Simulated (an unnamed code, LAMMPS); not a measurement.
# Glassy Ca3Al2Si3O12 (120 atoms): from LDA to hybrid functionals, part 3 of 4

What does exact exchange change in glassy Ca3Al2Si3O12 (120 atoms)?

unnamed code; Kohn-Sham DFT, PBE, PAW (set soft_2), plane waves.

The cell: 12 Al, 18 Ca, 72 O and 18 Si. The quench rate of 10 K/ps is many orders above laboratory rates. The starting topology of bonds comes from the classical model. Sampling is at Γ alone, for a cell whose shortest periodic width is 11 Å.

So far. Step 5 (Functional r2SCAN (500 eV)): Forces differ from the reference by 140 meV/Å r.m.s., 11 % of their size; the pressure by -4.5 GPa and the gap by +0.54 eV. Step 6 (Functional LDA): Forces differ from the reference by 139 meV/Å r.m.s., 11 % of their size; the pressure by -8.2 GPa and the gap by -0.18 eV.

### Step 7. Functional PBE0

PBE0 mixes in a quarter of exact exchange at all ranges.

This step: Kohn-Sham DFT, PBE0, PAW (set soft_2), plane waves (unnamed code).

Input file input.yaml:

```yaml
crystal:
  lattice:
    - [11.47061, 0.0, 0.0]
    - [0.0, 11.47061, 0.0]
    - [0.0, 0.0, 11.47061]
  atoms:
    [... the 120 atom lines of step 3 ...]
kpoints:
  mp_grid: { grid: [1, 1, 1] }
hamiltonian:
  xc: pbe0
scf:
  occupations: { method: fixed }
output:
  forces: true
  stress: true
  populations: true
  dos:
    method: { smearing: { sigma: 0.08 } }
    de: 0.1
    projected: { site_lists: { Al: [Al], Ca: [Ca], O: [O], Si: [Si] } }
  eigenvalues: true
```

The run is started by

```bash
> dft run input.yaml --threads 6 --pin off --max-ram 102400MiB --backend cuda --events-out ev --progress --plain --runs-dir out
```

Numbers of over 12 decimals in the logs are rounded to 6 here.

The log of the run:

```text
[...]
GPU FFT provider: cuFFT
GPU libraries: cuBLAS 13.8.2, cuFFT 12.4.0, cuSOLVER 12.3.4
Crystal: 120 atoms, lattice volume = 1509.244 Å³
Basis set: ecut = 420 eV, 29423 PW (Γ), exchange–correlation on 160×160×160 points (8 copies of the dense FFT grid, shifted against one another)
Bands: 480, of which v1, the nominal top of the filled ones, is band 360 counted from 1 (359 counted from 0)
Symmetry: 1 space group operations
[...]
k-points: 1
[...]
GPU buffer pool allocated for 512000 grid points (all kernels)
[...]
SCF iter   1: F=—  HF=-91610.836638 eV  |F-HF|=—  |Δ(HF+E_count)|=         —  Δρ=2.07e-3  dr2=6.93e-2  ethr=1.77e-3  ⟨swp⟩=11.0  Hψ=3606  notcnv=0  reapply=1
[...]
SCF iter   4: F=-91610.855320 eV  HF=-91610.855157 eV  |F-HF|=1.62e-4  |Δ(HF+E_count)|=   3.33e-3  Δρ=2.71e-4  dr2=7.40e-4  ethr=3.80e-7  ⟨swp⟩=4.0  Hψ=1379  notcnv=0
SCF 1 stopped early in 4 iterations: F = -91610.855320 eV  dr2 = 7.40e-4
[...]
GPU FFT provider: cuFFT
GPU libraries: cuBLAS 13.8.2, cuFFT 12.4.0, cuSOLVER 12.3.4
[...]
GPU buffer pool allocated for 512000 grid points (all kernels)
[...]
Exchange kernel: α = 0.2500, full range, Wigner–Seitz truncation, v(0) = 4509.3703 eV·Å³, q-mesh 1×1×1, nearest image of the exchange supercell L = 11.47 Å, pair-density grid 60×60×60, without the augmentation charges, whose exchange is taken in its separable form (sized by the pseudopotential files, [...]
Frozen-core exchange: fock
SCF iter   1: F=—  HF=-91648.242139 eV  |F-HF|=—  |Δ(HF+E_count)|=         —  Δρ=7.15e-3  dr2=9.47e-1  ethr=1.03e-6  ⟨swp⟩=11.0  Hψ=3464  notcnv=0  reapply=1
[...]
SCF iter   7: F=-91648.227137 eV  HF=-91648.227146 eV  |F-HF|=9.41e-6  |Δ(HF+E_count)|=   4.07e-4  Δρ=4.25e-5  dr2=3.33e-5  ethr=2.31e-9  ⟨swp⟩=4.0  Hψ=2405  notcnv=0
SCF 2 stopped early in 7 iterations: F = -91648.227137 eV  dr2 = 3.33e-5
[...]
hybrid outer 1: dexx = +3.763e-1 eV, tail = 3.50e-4 eV
GPU FFT provider: cuFFT
GPU libraries: cuBLAS 13.8.2, cuFFT 12.4.0, cuSOLVER 12.3.4
GPU buffer pool allocated for 512000 grid points (all kernels)
[...]
Frozen-core exchange: fock
SCF iter   1: F=—  HF=-91648.223487 eV  |F-HF|=—  |Δ(HF+E_count)|=         —  Δρ=4.74e-5  dr2=2.44e-5  ethr=2.43e-7  ⟨swp⟩=8.0  Hψ=1403  notcnv=0
[...]
SCF iter   5: F=—  HF=-91648.223489 eV  |F-HF|=—  |Δ(HF+E_count)|=   1.51e-7  Δρ=1.93e-6  dr2=3.76e-8  ethr=5.41e-12  ⟨swp⟩=13.0  Hψ=1963  notcnv=0  reapply=1
SCF iter   6: F=-91648.223489 eV  HF=-91648.223489 eV  |F-HF|=1.76e-9  |Δ(HF+E_count)|=   6.74e-9  Δρ=4.33e-7  dr2=2.46e-9  ethr=1.01e-11 (applied; sched 5.07e-12)  ⟨swp⟩=3.0  Hψ=1190  notcnv=0
SCF 3 converged in 6 iterations: F = -91648.223489 eV  dr2 = 2.46e-9
[...]
Free energy (F): -91648.223490 eV
Frozen-core exchange: fock
[...]
Internal energy: -91648.223490 eV  (E = F + TS)
E sigma→0 (E₀):  -91648.223490 eV
Fermi energy:    4.358227 eV
[...]
Σ components = -91648.223490   (vs F -91648.223490, Δ=-1.46e-11)
--- Forces (eV/Å), atoms counted from 1 ---
  atom   1  Al    -0.15184723    -1.63797676    -0.68889592
  atom   2  Al    -1.08894315     0.43763719     0.53321687
  atom   3  Al    -0.72870900    -0.78515740     2.19395324
  atom   4  Al     0.22791344     0.18531677    -0.11261231
[...]
atom 120  Si    -0.13480523     2.29504400     1.34230877
  max |Σ_I F_I| component: 1.93e-4 eV/Å
--- Stress (GPa, compression-positive) ---
        2.109754       0.631010       1.947677
        0.631010      -0.380907       1.769319
        1.947673       1.769322       2.522800
  P = ⅓ Tr σ = 1.4172 GPa (14.172 kbar)
--- Band table (eV) ---
[...]
--- Löwdin populations: 120 sites ---
  site symbol       q [e]
     0     Al      1.6697
     1     Al      1.7674
     2     Al      1.6377
[...]
119     Si      2.2468
  spilling = 0.012876 (of n_electrons = 720.000000)
```

The job ended after 46 s (1 × NVIDIA H100 80GB HBM3 with 6 threads of AMD EPYC 7R13 (Zen 3), shared host; peak memory 4.8 GiB; 3.4 min of CPU time).

That memory is the host's; the program planned up to 5.3 GiB on the GPU.

Forces differ from the reference by 176 meV/Å r.m.s., 14 % of their size; the pressure by -4.5 GPa and the gap by +2.3 eV.

### Step 8. Functional PBEsol

PBEsol restores the gradient expansion of exchange for slowly varying densities and usually gives shorter bonds in solids than PBE.

This step: Kohn-Sham DFT, PBEsol, PAW (set soft_2), plane waves (unnamed code).

Edit input.yaml of step 7 so:

```diff
@@ -10,3 +10,3 @@
 hamiltonian:
-  xc: pbe0
+  xc: pbesol
 scf:
```

The log of the run:

```text
[...]
GPU FFT provider: cuFFT
GPU libraries: cuBLAS 13.8.2, cuFFT 12.4.0, cuSOLVER 12.3.4
Crystal: 120 atoms, lattice volume = 1509.244 Å³
Basis set: ecut = 420 eV, 29423 PW (Γ), exchange–correlation on 160×160×160 points (8 copies of the dense FFT grid, shifted against one another)
Bands: 480, of which v1, the nominal top of the filled ones, is band 360 counted from 1 (359 counted from 0)
Symmetry: 1 space group operations
[...]
k-points: 1
[...]
GPU buffer pool allocated for 512000 grid points (all kernels)
[...]
SCF iter   1: F=—  HF=-90310.244655 eV  |F-HF|=—  |Δ(HF+E_count)|=         —  Δρ=1.27e-2  dr2=1.98e0  ethr=1.77e-3  ⟨swp⟩=7.0  Hψ=2024  notcnv=0  defer=117
[...]
SCF iter   9: F=—  HF=-90309.713893 eV  |F-HF|=—  |Δ(HF+E_count)|=   4.64e-7  Δρ=3.45e-6  dr2=1.81e-7  ethr=4.18e-10  ⟨swp⟩=2.0  Hψ=601  notcnv=0  defer=117
SCF iter  10: F=-90309.713894 eV  HF=-90309.713894 eV  |F-HF|=2.21e-8  |Δ(HF+E_count)|=   1.79e-7  Δρ=1.68e-6  dr2=4.35e-8  ethr=1.39e-11  ⟨swp⟩=18.0  Hψ=3241  notcnv=0
SCF 1 converged in 10 iterations: F = -90309.713894 eV  dr2 = 4.35e-8
[...]
SCF converged after 10 iterations
Free energy (F): -90309.713894 eV
[...]
Internal energy: -90309.713894 eV  (E = F + TS)
E sigma→0 (E₀):  -90309.713894 eV
Fermi energy:    5.772166 eV
[...]
Σ components = -90309.713894   (vs F -90309.713894, Δ=0.00e0)
--- Forces (eV/Å), atoms counted from 1 ---
  atom   1  Al    -0.24074077    -1.65785662    -0.59141088
  atom   2  Al    -1.01089116     0.42495653     0.55051104
  atom   3  Al    -0.82747060    -0.83003330     1.97515717
  atom   4  Al     0.37151490     0.16429962    -0.03616445
[...]
atom 120  Si    -0.15227714     2.21235154     1.31353264
  max |Σ_I F_I| component: 9.63e-5 eV/Å
--- Stress (GPa, compression-positive) ---
        3.058816       0.613569       1.795014
        0.613570       0.663972       1.730211
        1.795012       1.730213       3.284033
  P = ⅓ Tr σ = 2.3356 GPa (23.356 kbar)
--- Band table (eV) ---
[...]
--- Löwdin populations: 120 sites ---
  site symbol       q [e]
     0     Al      1.7534
     1     Al      1.8501
     2     Al      1.7220
[...]
119     Si      2.3341
  spilling = 0.013889 (of n_electrons = 720.000000)
```

Wall time 2.8 s (1 × NVIDIA H100 80GB HBM3 with 6 threads); peak memory 1.2 GiB.

That memory is the host's; the program planned up to 4.7 GiB on the GPU.

Forces differ from the reference by 42 meV/Å r.m.s., 3.3 % of their size; the pressure by -3.6 GPa and the gap by -0.098 eV.

### Step 9. Functional B3LYP

B3LYP mixes in a fifth of exact exchange at all ranges, with LYP correlation.

This step: Kohn-Sham DFT, B3LYP, PAW (set soft_2), plane waves (unnamed code).

Edit input.yaml of step 8 so:

```diff
@@ -10,3 +10,3 @@
 hamiltonian:
-  xc: pbesol
+  xc: b3lyp
 scf:
```

The log of the run:

```text
[...]
GPU FFT provider: cuFFT
GPU libraries: cuBLAS 13.8.2, cuFFT 12.4.0, cuSOLVER 12.3.4
Crystal: 120 atoms, lattice volume = 1509.244 Å³
Basis set: ecut = 420 eV, 29423 PW (Γ), exchange–correlation on 160×160×160 points (8 copies of the dense FFT grid, shifted against one another)
Bands: 480, of which v1, the nominal top of the filled ones, is band 360 counted from 1 (359 counted from 0)
Symmetry: 1 space group operations
[...]
k-points: 1
[...]
GPU buffer pool allocated for 512000 grid points (all kernels)
[...]
SCF iter   1: F=—  HF=-91948.747407 eV  |F-HF|=—  |Δ(HF+E_count)|=         —  Δρ=1.51e-2  dr2=2.28e0  ethr=1.77e-3  ⟨swp⟩=11.0  Hψ=3601  notcnv=0  reapply=1
[...]
SCF iter   4: F=—  HF=-91948.097626 eV  |F-HF|=—  |Δ(HF+E_count)|=   6.08e-4  Δρ=8.15e-4  dr2=5.41e-3  ethr=2.26e-6  ⟨swp⟩=4.0  Hψ=1222  notcnv=0
SCF iter   5: F=-91948.097924 eV  HF=-91948.098315 eV  |F-HF|=3.91e-4  |Δ(HF+E_count)|=   6.90e-4  Δρ=3.34e-4  dr2=1.08e-3  ethr=7.52e-7  ⟨swp⟩=4.0  Hψ=1204  notcnv=0
SCF 1 stopped early in 5 iterations: F = -91948.097924 eV  dr2 = 1.08e-3
[...]
GPU FFT provider: cuFFT
GPU libraries: cuBLAS 13.8.2, cuFFT 12.4.0, cuSOLVER 12.3.4
[...]
GPU buffer pool allocated for 512000 grid points (all kernels)
[...]
Frozen-core exchange: fock
SCF iter   1: F=—  HF=-92008.453804 eV  |F-HF|=—  |Δ(HF+E_count)|=         —  Δρ=6.06e-3  dr2=7.24e-1  ethr=1.50e-6  ⟨swp⟩=10.0  Hψ=3406  notcnv=0  reapply=1
[...]
SCF iter   6: F=—  HF=-92008.367251 eV  |F-HF|=—  |Δ(HF+E_count)|=   2.99e-3  Δρ=2.73e-4  dr2=1.09e-3  ethr=2.47e-8  ⟨swp⟩=6.0  Hψ=1850  notcnv=0
SCF iter   7: F=-92008.366928 eV  HF=-92008.366964 eV  |F-HF|=3.62e-5  |Δ(HF+E_count)|=   2.88e-4  Δρ=5.72e-5  dr2=5.47e-5  ethr=2.47e-8  ⟨swp⟩=4.0  Hψ=1505  notcnv=0
SCF 2 stopped early in 7 iterations: F = -92008.366928 eV  dr2 = 5.47e-5
[...]
hybrid outer 1: dexx = +1.954e-1 eV, tail = 2.12e-4 eV
GPU FFT provider: cuFFT
GPU libraries: cuBLAS 13.8.2, cuFFT 12.4.0, cuSOLVER 12.3.4
GPU buffer pool allocated for 512000 grid points (all kernels)
[...]
Frozen-core exchange: fock
SCF iter   1: F=—  HF=-92008.365122 eV  |F-HF|=—  |Δ(HF+E_count)|=         —  Δρ=4.02e-5  dr2=1.74e-5  ethr=1.47e-7  ⟨swp⟩=8.0  Hψ=1257  notcnv=0
[...]
SCF iter   5: F=-92008.365121 eV  HF=-92008.365121 eV  |F-HF|=2.58e-9  |Δ(HF+E_count)|=   3.77e-8  Δρ=6.32e-7  dr2=9.12e-9  ethr=1.66e-11  ⟨swp⟩=4.0  Hψ=1278  notcnv=0
SCF 3 converged in 5 iterations: F = -92008.365121 eV  dr2 = 9.12e-9
[...]
Free energy (F): -92008.365122 eV
Frozen-core exchange: fock
[...]
Internal energy: -92008.365122 eV  (E = F + TS)
E sigma→0 (E₀):  -92008.365122 eV
Fermi energy:    4.773494 eV
[...]
Σ components = -92008.365122   (vs F -92008.365122, Δ=0.00e0)
--- Forces (eV/Å), atoms counted from 1 ---
  atom   1  Al    -0.21493092    -1.53565677    -0.71639461
  atom   2  Al    -1.10836479     0.41567283     0.53405106
  atom   3  Al    -0.77009579    -0.74961214     2.23060081
  atom   4  Al     0.19652816     0.19463257    -0.10384950
[...]
atom 120  Si    -0.17349528     2.29055923     1.31037693
  max |Σ_I F_I| component: 1.42e-4 eV/Å
--- Stress (GPa, compression-positive) ---
        4.313230       0.602830       1.885464
        0.602830       1.711179       1.793726
        1.885468       1.793723       4.635360
  P = ⅓ Tr σ = 3.5533 GPa (35.533 kbar)
--- Band table (eV) ---
[...]
--- Löwdin populations: 120 sites ---
  site symbol       q [e]
     0     Al      1.6626
     1     Al      1.7602
     2     Al      1.6330
[...]
119     Si      2.2350
  spilling = 0.012780 (of n_electrons = 720.000000)
```

The job ended after 43 s (1 × NVIDIA H100 80GB HBM3 with 6 threads; peak memory 4.8 GiB; 3.2 min of CPU time).

That memory is the host's; the program planned up to 5.3 GiB on the GPU.

Forces differ from the reference by 174 meV/Å r.m.s., 14 % of their size; the pressure by -2.4 GPa and the gap by +1.9 eV.

### Step 10. Cost against change

Differences are against the plane-wave reference (Kohn-Sham DFT, PBE, PAW (set soft_2), plane waves), whose r.m.s. force component is 1.27 eV/Å. Times are for 1 × NVIDIA H100 80GB HBM3 with 6 threads of AMD EPYC 7R13 (Zen 3), shared host. The reference's time includes grids, which some other runs skip.

```
                       run  Δ force, r.m.s. (meV/Å)  share of r.m.s. force (%)  Δ pressure (GPa)  Δ gap (eV)  cycles   time  host memory (GiB)  planned on the GPU (GiB)
                 reference                        -                          -                 -           -       9  3.9 s                1.2                       4.7
          functional HSE06                      173                       13.7             -4.40        1.58      17   47 s                4.8                       5.3
functional r2SCAN (500 eV)                      140                       11.0             -4.51       0.542      10  4.7 s                1.5                       5.5
            functional LDA                      139                       11.0             -8.23      -0.178      10    3 s                1.2                       4.7
           functional PBE0                      176                       13.9             -4.51        2.33      17   46 s                4.8                       5.3
         functional PBEsol                     42.2                       3.33             -3.59     -0.0979      10  2.8 s                1.2                       4.7
          functional B3LYP                      174                       13.7             -2.37        1.94      17   43 s                4.8                       5.3
```

### Step 11. What the reference run shows

With the settings judged, the reference run is read for its physics.

Neighbours are counted within 3.18 Å (O-Ca), 2.08 Å (O-Si), 2.43 Å (O-Al).

Length of the force by element and coordination:

```
element  coordination  atoms  mean length of the force (eV/Å)  spread  least   most
     Al           all     12                             1.39   0.511  0.409   2.32
     Al             4      8                             1.40   0.530  0.409   2.32
     Al             5      2                             1.79  0.0206   1.77   1.81
     Al             6      2                            0.971   0.323  0.648   1.29
     Ca           all     18                            0.994   0.509  0.294   2.24
     Ca             5      2                            0.827  0.0899  0.737  0.917
     Ca             6      8                             1.04   0.534  0.448   2.24
     Ca             7      3                            0.801   0.513  0.294   1.50
     Ca             8      1                            0.359       0  0.359  0.359
     Ca             9      3                             1.06   0.131  0.910   1.23
     Ca            10      1                             1.96       0   1.96   1.96
      O           all     72                             2.05    1.01  0.216   5.68
      O             2      8                             2.41    1.05   1.20   4.51
      O             3     26                             2.28    1.09  0.908   5.68
      O             4     34                             1.85   0.872  0.216   4.47
      O             5      4                             1.51   0.761  0.420   2.37
     Si           all     18                             2.71    1.11   1.20   5.26
```

Löwdin charges by element and coordination (they lack the spilled electrons, 0.081 e an atom on average):

```
element  coordination  atoms  mean charge (e)  spread   least    most
     Al           all     12             1.24  0.0502    1.17    1.33
     Al             4      8             1.26  0.0519    1.18    1.33
     Al             5      2             1.24  0.0304    1.21    1.27
     Al             6      2             1.20  0.0241    1.17    1.22
     Ca           all     18             1.77  0.0232    1.72    1.81
     Ca             5      2             1.77  0.0047    1.76    1.77
     Ca             6      8             1.75  0.0228    1.72    1.79
     Ca             7      3             1.76   0.009    1.76    1.78
     Ca             8      1             1.80       0    1.80    1.80
     Ca             9      3             1.78  0.0229    1.76    1.81
     Ca            10      1             1.79       0    1.79    1.79
      O           all     72           -0.929  0.0951   -1.31  -0.792
      O             2      8           -0.851  0.0742  -0.982  -0.799
      O             3     26           -0.898  0.0651   -1.04  -0.792
      O             4     34           -0.958  0.0805   -1.13  -0.812
      O             5      4            -1.05   0.172   -1.31  -0.844
     Si           all     18             1.66  0.0421    1.57    1.75
```

Density of states as counts of states in windows of 1 eV (from the Fermi level), total and the larger projections:

```
from (eV)  to (eV)  total   O p
      -14      -10    0.0   0.0
      -10       -9    4.4   2.9
       -9       -8   10.3   7.1
       -8       -7   15.0  10.7
       -7       -6   26.3  19.7
       -6       -5   38.4  29.9
       -5       -4   58.6  47.8
       -4       -3   74.5  66.0
       -3       -2   87.9  81.4
       -2       -1   81.0  76.7
       -1        0   34.6  33.0
        0        1    0.9   0.8
        1        3    0.0   0.0
        3        4    2.2   0.0
        4        5   23.8   1.1
```

The curve was stored every 0.10 eV, coarse against its broadening of 0.08 eV, so these counts are rough.

With fixed occupations the program's Fermi level is the highest filled level; weight inside the gap is the broadening of levels at its edges.

Between -26 and -14 eV lie 252 more states.

The stored curve holds about 684 of the 720 electrons; the rest, give or take the few that broadening carries across the Fermi level, lie in deeper levels below its range.

The levels nearest the highest filled one (over half full), pooled over k-points and spins:

```
level less the highest filled one (eV)  occupation
                                -0.405           2
                                -0.290           2
                                -0.206           2
                               -0.0694           2
                               -0.0376           2
                                     0           2
                                  3.47           0
                                  4.10           0
                                  4.18           0
                                  4.34           0
                                  4.39           0
                                  4.49           0
```

Electrostatic potential energy in the ac plane at fractional y = 0.322, with atoms of Al and Ca and O and Si within 0.2 Å of it. With pseudopotentials it is smooth inside the atoms' cores, unlike the true potential.

Values in eV, 13 rows by 16 columns, each cell a mean:
```
 11  -4 -21   6  11  12  12  11  10   0 -30 -15 -19 -22 -25   9
 10  -1 -18   2   9  11  11   9   4   1  -7   7   9   0  -7   9
  8   9   6   5  -1   7   8  -1  -5   7  10  12  11   6  -1   2
  8  10  11  10  -1  -1 -13 -17 -13  10  12   5   4   5  -4   2
  9   5   4  12  11   5  -8   0   9  11  10 -20 -18  10   8   8
  8 -16 -26   9  11   7 -19   2  10   9   6   3   8  12  11  10
 10   8   6  10   9   3  -5   5  10 -11 -24   5  10  12  12  11
 11  11  11  10   5  -7  -5  -3   9  -1  -9   8  10  11  11  10
  9  11  12  11   8  -2  -4   4  10   8  -8 -19  -1   9   8   6
 -3  10   9  10  11  10   8   6   8   5 -25 -38 -11   8   7 -22
  3  -3 -13   2   9   0  -5 -27  -6   7   2  -4   5  10  10  -5
  5 -24 -39  -9   0 -30 -10 -20  -3  10   9   4   0   6  10  11
  8   0  -7   5  11   9  11   9  10  12   8 -17 -37 -12   9  11
```
Columns run along a (11.5 Å; values clipped at the 3rd and 97th percentile), rows up along c (11.5 Å). Atoms in or near the plane, at fractional coordinates: Al at (0.38, 0.40), Ca at (0.70, 0.28), Ca at (0.14, 0.11), O at (0.88, 0.93), O at (0.63, 0.47), O at (0.13, 0.92), O at (0.65, 0.93), Si at (0.77, 0.01).

Valence density in the ac plane at fractional y = 0.322, with atoms of Al and Ca and O and Si within 0.2 Å of it. It is the smooth field of the valence electrons, not physical close to the nuclei.

Ten steps, logarithmic in the rise over the least value, from '0' (0.0 e/Å³) to '9' (6.7 e/Å³), each cell a mean:
```
12467642000000000136887534688742
12589963100000001247997534799852
12579853110000011235775323578742
01345543322101123333332101234321
00112224554322456532110000123321
00000124676434688742001121134542
10000013565434688641124554224432
11122111233333455321147886422211
12456421012344432101247997410001
13689742012567531011235664210000
13689742013688642123443332100000
12456531112466531257864311000000
11122222222233321369985310000001
11101133432111111358874210000001
11000134443111111124443210000011
21000123332122321111356531011222
43100011111123332102589863112355
75210000000123332112689973113578
85321100012223333322467752013589
54356642246654334543223321001356
23689863479975335543111222100122
02689974479975333321112333210000
01367642245543211111122333322100
01234321112211000013444322454321
```
Columns run along a (11.5 Å), rows up along c (11.5 Å). Atoms in or near the plane, at fractional coordinates: Al at (0.38, 0.40), Ca at (0.70, 0.28), Ca at (0.14, 0.11), O at (0.88, 0.93), O at (0.63, 0.47), O at (0.13, 0.92), O at (0.65, 0.93), Si at (0.77, 0.01).

Mean Löwdin charges: Al +1.24, Ca +1.77, O -0.93, Si +1.66 e (they miss 1.4 % of the electrons, so they add up to more than the cell's charge).

(Continued in part 4 of 4.)

[Logs are printed without paths, hosts, clocks, repeated set-up lines and the standing remarks that a program may print on its own settings, such as how far it seeks lower states.]

[Hosts, paths, dates, database ids (printed as entryN), source tags and the programs' standing remarks are cut or masked in the printed files.]
